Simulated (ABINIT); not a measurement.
**KZnF3 (Pm-3m): a self-consistent loop beyond G0W0, cycle by cycle**

Wanted: G0W0 and self-consistent gaps of KZnF3 (Pm-3m), with the cost of the cycles.

Method: LDA and many-body steps on it, plane waves, in ABINIT 10.8.3.

This is a report of a sequence of runs, with most program output left out.

**1. The starting structure**

Symmetry: Pm-3m, No. 221, cubic system. Conventional cell: a = 4.050 Å, b = 4.050 Å, c = 4.050 Å, α = 90.00°, β = 90.00°, γ = 90.00°. Nearest to K lie 12 F at 2.86 Å. Nearest to Zn lie 6 F at 2.03 Å. F has 2 Zn at 2.03 Å and 4 K at 2.86 Å nearest. Farther neighbours and most contacts between anions are not listed.

The cell and positions come from the Crystallography Open Database and are kept as given unless a step says otherwise.

**2. Empty states on the mesh, 2×2×2 mesh, 75 bands**

This step: ABINIT 10.8.3; DFT, LDA, plane waves, norm-conserving pseudopotentials.

The sums over transitions need many empty states on a uniform mesh; this step solves for them.

The input, run.abi:

```
acell 3*1.0 Angstrom
rprim 
  4.050000000000 0.000000000000 0.000000000000
  0.000000000000 4.050000000000 0.000000000000
  0.000000000000 0.000000000000 4.050000000000
ntypat 3
znucl 19 30 9
natom 5
typat 1 2 3 3 3
xred 
  0.000000000000 0.000000000000 0.000000000000
  0.500000000000 0.500000000000 0.500000000000
  0.500000000000 0.500000000000 0.000000000000
  0.000000000000 0.500000000000 0.500000000000
  0.500000000000 0.000000000000 0.500000000000
pp_dirpath "pseudos"
pseudos "K.upf, Zn.upf, F.upf"
ecut 36
ngkpt 2 2 2
nshiftk 1
shiftk 0 0 0
kptopt 1
chksymbreak 0
iscf -2
irdden 1
istwfk *1
nband 75
nbdbuf 6
tolwfr 1e-09
nstep 60
prtvol 0
indata_prefix "in"
outdata_prefix "out"
tmpdata_prefix "tmp"
```

On the command line:

```console
$ OMP_NUM_THREADS=1 mpirun -n 4 abinit run.abi > log
```

Run time: 20 s. Hardware: 4 MPI ranks of Arm Neoverse V1, shared host; peak memory 0.3 GiB.

Numbers from this step:

```yaml
gap: 3.736 eV
k_of_the_valence_top: 0.5, 0.5, 0.5
k_of_the_conduction_bottom: 0, 0, 0
least_direct_gap: 5.433 eV
k_points_computed: 4
lowest_point_of_the_top_converged_band_above_the_valence_top: 40.52 eV
```

On this mesh the gap is 3.736 eV.

The density comes from a self-consistent run that is not shown.

**3. Screening, 2×2×2 mesh, 69 bands, screening to 106.1 eV**

The RPA dielectric matrix is built and inverted for each q.

This step: RPA screening on LDA, plane waves, norm-conserving pseudopotentials.

Edit run.abi of step 2 so:

```diff
@@ -23,10 +23,11 @@
 chksymbreak 0
-iscf -2
-irdden 1
 istwfk *1
-nband 75
-nbdbuf 6
-tolwfr 1e-09
-nstep 60
-prtvol 0
+occopt 1
+irdwfk 1
+optdriver 3
+nband 69
+ecuteps 3.9
+inclvkb 2
+awtr 1
+symchi 1
 indata_prefix "in"
```

Run time: 8.3 s. Hardware: 4 MPI ranks; peak memory 0.64 GiB.

This step gave:

```
ε∞ with local fields, on this mesh, along the program's q direction : 2.379
the same without local fields                                       : 2.509
plasma frequency                                                    : 32.22 eV
plane waves in the screening matrix                                 : 171
```

Local fields lower ε∞ by 5 %. On a Γ-centred mesh this coarse the value itself is usually too large, while a short band sum pulls it down.

**4. G0W0**

The self-energy is evaluated for the states that the input lists, and the levels follow from it, in one-shot runs by the linearised quasiparticle equation.

This step: G0W0 on LDA, plane waves, norm-conserving pseudopotentials.

Edit run.abi of step 3 so:

```diff
@@ -26,8 +26,17 @@
 irdwfk 1
-optdriver 3
+optdriver 4
 nband 69
+gwcalctyp 0
+ecutsigx 36
+symsigma 1
+nkptgw 2
+kptgw 
+  0.5000000000 0.5000000000 0.5000000000
+  0.0000000000 0.0000000000 0.0000000000
+bdgw 
+  24 28
+  23 28
 ecuteps 3.9
-inclvkb 2
-awtr 1
-symchi 1
+irdscr 1
+ppmodel 1
 indata_prefix "in"
```

Wall time 5.1 s (4 MPI ranks); peak memory 0.38 GiB; 20 s of CPU time.

This step gave:

```
G0W0 gap on the points computed              : 7.905 eV
starting gap on the mesh                     : 3.736 eV
k of the valence top                         : 0.5, 0.5, 0.5
k of the conduction bottom                   : 0, 0, 0
Z at the valence top                         : 0.819
Z at the conduction bottom                   : 0.875
least direct G0W0 gap on the computed points : 9.435 eV
```

The gap on the mesh goes from 3.74 eV to 7.91 eV, a correction of +4.17 eV.

**5. evGW0, cycle 1**

This step: evGW0 on LDA, plane waves, norm-conserving pseudopotentials.

Edit run.abi of step 4 so:

```diff
@@ -28,12 +28,16 @@
 nband 69
-gwcalctyp 0
+gwcalctyp 10
 ecutsigx 36
 symsigma 1
-nkptgw 2
+nkptgw 4
 kptgw 
+  0.0000000000 0.0000000000 0.0000000000
+  0.5000000000 0.0000000000 0.0000000000
+  0.5000000000 0.5000000000 0.0000000000
   0.5000000000 0.5000000000 0.5000000000
-  0.0000000000 0.0000000000 0.0000000000
 bdgw 
-  24 28
-  23 28
+  12 32
+  12 32
+  12 32
+  12 32
 ecuteps 3.9
```

Wall time 20 s (4 MPI ranks); peak memory 1.2 GiB; 78 s of CPU time.

This step gave:

- quasiparticle gap on the mesh: 8.635 eV
- gap of the density functional on the mesh: 3.736 eV
- k of the valence top: 0.5, 0.5, 0
- k of the conduction bottom: 0, 0, 0
- Z at the valence top: 0.819
- Z at the conduction bottom: 0.875
- least direct quasiparticle gap on the computed points: 10.17 eV

Against G0W0 in ABINIT (2×2×2 mesh, 69 bands, screening to 106.1 eV, Godby-Needs plasmon pole), the gap moves by +0.730 eV. This first cycle still uses the starting levels; it takes the full correction, at all points of the mesh, and its linearised value is 7.902 eV.

**6. evGW0, cycle 2**

The corrected levels of the last cycle go back in.

Edit run.abi of step 5 so:

```diff
@@ -45,2 +45,3 @@
 ppmodel 1
+irdqps 1
 indata_prefix "in"
```

The job ended after 20 s (4 MPI ranks; peak memory 1.2 GiB; 78 s of CPU time).

Numbers from this step:

```yaml
quasiparticle_gap_on_the_mesh: 8.491 eV
gap_of_the_density_functional_on_the_mesh: 3.736 eV
k_of_the_valence_top: 0.5, 0.5, 0
k_of_the_conduction_bottom: 0, 0, 0
least_direct_quasiparticle_gap_on_the_computed_points: 10.03 eV
```

Against the cycle before, the gap moves by −0.144 eV.

**7. evGW0, cycle 3**

run.abi is that of step 6.

Run time: 20 s. Hardware: 4 MPI ranks; peak memory 1.2 GiB.

Numbers from this step:

* quasiparticle gap on the mesh: 8.492 eV
* gap of the density functional on the mesh: 3.736 eV
* k of the valence top: 0.5, 0.5, 0
* k of the conduction bottom: 0, 0, 0
* least direct quasiparticle gap on the computed points: 10.03 eV

Against the cycle before, the gap moves by +0.001 eV.

**8. Screening, 2×2×2 mesh, 69 bands, screening to 106.1 eV**

This step: RPA screening on LDA, plane waves, norm-conserving pseudopotentials.

Edit run.abi of step 7 so:

```diff
@@ -26,22 +26,13 @@
 irdwfk 1
-optdriver 4
+optdriver 3
 nband 69
+ecuteps 3.9
+inclvkb 2
+awtr 1
+symchi 1
 gwcalctyp 10
-ecutsigx 36
-symsigma 1
-nkptgw 4
-kptgw 
-  0.0000000000 0.0000000000 0.0000000000
-  0.5000000000 0.0000000000 0.0000000000
-  0.5000000000 0.5000000000 0.0000000000
-  0.5000000000 0.5000000000 0.5000000000
-bdgw 
-  12 32
-  12 32
-  12 32
-  12 32
-ecuteps 3.9
-irdscr 1
-ppmodel 1
-irdqps 1
+mbpt_sciss 5.097 eV
+nqptdm 1
+qptdm 
+  0 0 0
 indata_prefix "in"
```

Run time: 6.8 s. Hardware: 4 MPI ranks; peak memory 0.64 GiB.

This step gave:

- ε∞ with local fields, on this mesh, along the program's q direction: 1.989
- the same without local fields: 2.077
- plasma frequency: 32.22 eV
- plane waves in the screening matrix: 171

This screening uses the functional's bands under a rigid shift, the mean opening of the cycle before.

**9. Screening, 2×2×2 mesh, 69 bands, screening to 106.1 eV**

This step: RPA screening on LDA from quasiparticle energies, plane waves, norm-conserving pseudopotentials.

Edit run.abi of step 8 so:

```diff
@@ -32,7 +32,9 @@
 symchi 1
+irdqps 1
 gwcalctyp 10
-mbpt_sciss 5.097 eV
-nqptdm 1
+nqptdm 3
 qptdm 
-  0 0 0
+  0.5000000000 0.0000000000 0.0000000000
+  0.5000000000 0.5000000000 0.0000000000
+  0.5000000000 0.5000000000 0.5000000000
 indata_prefix "in"
```

The input, mrgscr.stdin:

```
2
merged
q0_SCR
out_SCR
1
```

On the command line:

```console
$ OMP_NUM_THREADS=1 mpirun -n 4 abinit run.abi > log; mrgscr < mrgscr.stdin
```

Wall time 4.7 s (4 MPI ranks); peak memory 0.38 GiB; 18 s of CPU time.

This step gave:

```yaml
plasma_frequency: 32.22 eV
plane_waves_in_the_screening_matrix: 171
```

This screening reads the quasiparticle levels of the cycle before.

**10. evGW, cycle 1**

This step: evGW on LDA, plane waves, norm-conserving pseudopotentials.

Edit run.abi of step 9 so:

```diff
@@ -26,12 +26,10 @@
 irdwfk 1
-optdriver 3
+optdriver 4
 nband 69
-ecuteps 3.9
-inclvkb 2
-awtr 1
-symchi 1
-irdqps 1
 gwcalctyp 10
-nqptdm 3
-qptdm 
+ecutsigx 36
+symsigma 1
+nkptgw 4
+kptgw 
+  0.0000000000 0.0000000000 0.0000000000
   0.5000000000 0.0000000000 0.0000000000
@@ -39,2 +37,11 @@
   0.5000000000 0.5000000000 0.5000000000
+bdgw 
+  12 32
+  12 32
+  12 32
+  12 32
+ecuteps 3.9
+irdscr 1
+ppmodel 1
+irdqps 1
 indata_prefix "in"
```

On the command line:

```console
$ OMP_NUM_THREADS=1 mpirun -n 4 abinit run.abi > log
```

It took 20 s on 4 MPI ranks; peak memory 1.2 GiB; 79 s of CPU time.

Numbers from this step:

- quasiparticle gap on the mesh: 9.382 eV
- gap of the density functional on the mesh: 3.736 eV
- k of the valence top: 0.5, 0.5, 0
- k of the conduction bottom: 0, 0, 0
- least direct quasiparticle gap on the computed points: 10.98 eV

Against G0W0 in ABINIT (2×2×2 mesh, 69 bands, screening to 106.1 eV, Godby-Needs plasmon pole), the gap moves by +1.477 eV.

**11. Screening, 2×2×2 mesh, 69 bands, screening to 106.1 eV**

This step: RPA screening on LDA, plane waves, norm-conserving pseudopotentials.

Edit run.abi of step 10 so:

```diff
@@ -26,22 +26,13 @@
 irdwfk 1
-optdriver 4
+optdriver 3
 nband 69
+ecuteps 3.9
+inclvkb 2
+awtr 1
+symchi 1
 gwcalctyp 10
-ecutsigx 36
-symsigma 1
-nkptgw 4
-kptgw 
-  0.0000000000 0.0000000000 0.0000000000
-  0.5000000000 0.0000000000 0.0000000000
-  0.5000000000 0.5000000000 0.0000000000
-  0.5000000000 0.5000000000 0.5000000000
-bdgw 
-  12 32
-  12 32
-  12 32
-  12 32
-ecuteps 3.9
-irdscr 1
-ppmodel 1
-irdqps 1
+mbpt_sciss 6.053 eV
+nqptdm 1
+qptdm 
+  0 0 0
 indata_prefix "in"
```

Run time: 6.8 s. Hardware: 4 MPI ranks; peak memory 0.64 GiB; 27 s of CPU time.

Numbers from this step:

```
ε∞ with local fields, on this mesh, along the program's q direction : 1.942
the same without local fields                                       : 2.025
plasma frequency                                                    : 32.22 eV
plane waves in the screening matrix                                 : 171
```

This screening uses the functional's bands under a rigid shift, the mean opening of the cycle before.

**12. Screening, 2×2×2 mesh, 69 bands, screening to 106.1 eV**

This step: RPA screening on LDA from quasiparticle energies, plane waves, norm-conserving pseudopotentials.

Edit run.abi of step 11 so:

```diff
@@ -32,7 +32,9 @@
 symchi 1
+irdqps 1
 gwcalctyp 10
-mbpt_sciss 6.053 eV
-nqptdm 1
+nqptdm 3
 qptdm 
-  0 0 0
+  0.5000000000 0.0000000000 0.0000000000
+  0.5000000000 0.5000000000 0.0000000000
+  0.5000000000 0.5000000000 0.5000000000
 indata_prefix "in"
```

mrgscr.stdin is that of step 9.

On the command line:

```console
$ OMP_NUM_THREADS=1 mpirun -n 4 abinit run.abi > log; mrgscr < mrgscr.stdin
```

Run time: 4.7 s. Hardware: 4 MPI ranks; peak memory 0.36 GiB; 18 s of CPU time.

Numbers from this step:

| Property | Result |
| --- | --- |
| plasma frequency | 32.22 eV |
| plane waves in the screening matrix | 171 |

This screening reads the quasiparticle levels of the cycle before.

**13. evGW, cycle 2**

This step: evGW on LDA, plane waves, norm-conserving pseudopotentials.

Edit run.abi of step 12 so:

```diff
@@ -26,12 +26,10 @@
 irdwfk 1
-optdriver 3
+optdriver 4
 nband 69
-ecuteps 3.9
-inclvkb 2
-awtr 1
-symchi 1
-irdqps 1
 gwcalctyp 10
-nqptdm 3
-qptdm 
+ecutsigx 36
+symsigma 1
+nkptgw 4
+kptgw 
+  0.0000000000 0.0000000000 0.0000000000
   0.5000000000 0.0000000000 0.0000000000
@@ -39,2 +37,11 @@
   0.5000000000 0.5000000000 0.5000000000
+bdgw 
+  12 32
+  12 32
+  12 32
+  12 32
+ecuteps 3.9
+irdscr 1
+ppmodel 1
+irdqps 1
 indata_prefix "in"
```

On the command line:

```console
$ OMP_NUM_THREADS=1 mpirun -n 4 abinit run.abi > log
```

It took 20 s on 4 MPI ranks; peak memory 1.2 GiB; 80 s of CPU time.

Numbers from this step:

| Property | Result |
| --- | --- |
| quasiparticle gap on the mesh | 9.505 eV |
| gap of the density functional on the mesh | 3.736 eV |
| k of the valence top | 0.5, 0.5, 0 |
| k of the conduction bottom | 0, 0, 0 |
| least direct quasiparticle gap on the computed points | 11.11 eV |

Against the cycle before, the gap moves by +0.123 eV.

**14. Screening, 2×2×2 mesh, 69 bands, screening to 106.1 eV**

This step: RPA screening on LDA, plane waves, norm-conserving pseudopotentials.

Edit run.abi of step 13 so:

```diff
@@ -26,22 +26,13 @@
 irdwfk 1
-optdriver 4
+optdriver 3
 nband 69
+ecuteps 3.9
+inclvkb 2
+awtr 1
+symchi 1
 gwcalctyp 10
-ecutsigx 36
-symsigma 1
-nkptgw 4
-kptgw 
-  0.0000000000 0.0000000000 0.0000000000
-  0.5000000000 0.0000000000 0.0000000000
-  0.5000000000 0.5000000000 0.0000000000
-  0.5000000000 0.5000000000 0.5000000000
-bdgw 
-  12 32
-  12 32
-  12 32
-  12 32
-ecuteps 3.9
-irdscr 1
-ppmodel 1
-irdqps 1
+mbpt_sciss 6.174 eV
+nqptdm 1
+qptdm 
+  0 0 0
 indata_prefix "in"
```

The job ended after 6.8 s (4 MPI ranks; peak memory 0.64 GiB).

This step gave:

```yaml
eps_infinity_with_local_fields_on_this_mesh_along_the_program_s_q_direction: 1.937
the_same_without_local_fields: 2.019
plasma_frequency: 32.22 eV
plane_waves_in_the_screening_matrix: 171
```

This screening uses the functional's bands under a rigid shift, the mean opening of the cycle before.

**15. Screening, 2×2×2 mesh, 69 bands, screening to 106.1 eV**

This step: RPA screening on LDA from quasiparticle energies, plane waves, norm-conserving pseudopotentials.

Edit run.abi of step 14 so:

```diff
@@ -32,7 +32,9 @@
 symchi 1
+irdqps 1
 gwcalctyp 10
-mbpt_sciss 6.174 eV
-nqptdm 1
+nqptdm 3
 qptdm 
-  0 0 0
+  0.5000000000 0.0000000000 0.0000000000
+  0.5000000000 0.5000000000 0.0000000000
+  0.5000000000 0.5000000000 0.5000000000
 indata_prefix "in"
```

mrgscr.stdin is that of step 12.

On the command line:

```console
$ OMP_NUM_THREADS=1 mpirun -n 4 abinit run.abi > log; mrgscr < mrgscr.stdin
```

Wall time 4.7 s (4 MPI ranks); peak memory 0.38 GiB; 18 s of CPU time.

This step gave:

```yaml
plasma_frequency: 32.22 eV
plane_waves_in_the_screening_matrix: 171
```

This screening reads the quasiparticle levels of the cycle before.

(Part 1 of 2 ends here.)

[Paths, hosts, dates, memory and timing lines, banners, echoed tables and standing remarks are left out of the program output.]

[Logs are printed without paths, hosts, clocks, repeated set-up lines and the standing remarks that a program may print on its own settings, such as how far it seeks lower states.]

[Runs of the session that timed out or met a known fault of the program may be left out.]

[Hosts, paths, dates, database ids (printed as entryN), source tags and the programs' standing remarks are cut or masked in the printed files.]

[G0W0 gaps are taken among the corrected bands and points alone; a level outside them can change the order at an edge.]

[Where the unnamed code stands beside ABINIT at settings called matched, ABINIT's density can come from a denser mesh and the files from another edition; pairs whose starting gaps differed by over 0.03 eV were left out, so agreement reads better than it is.]
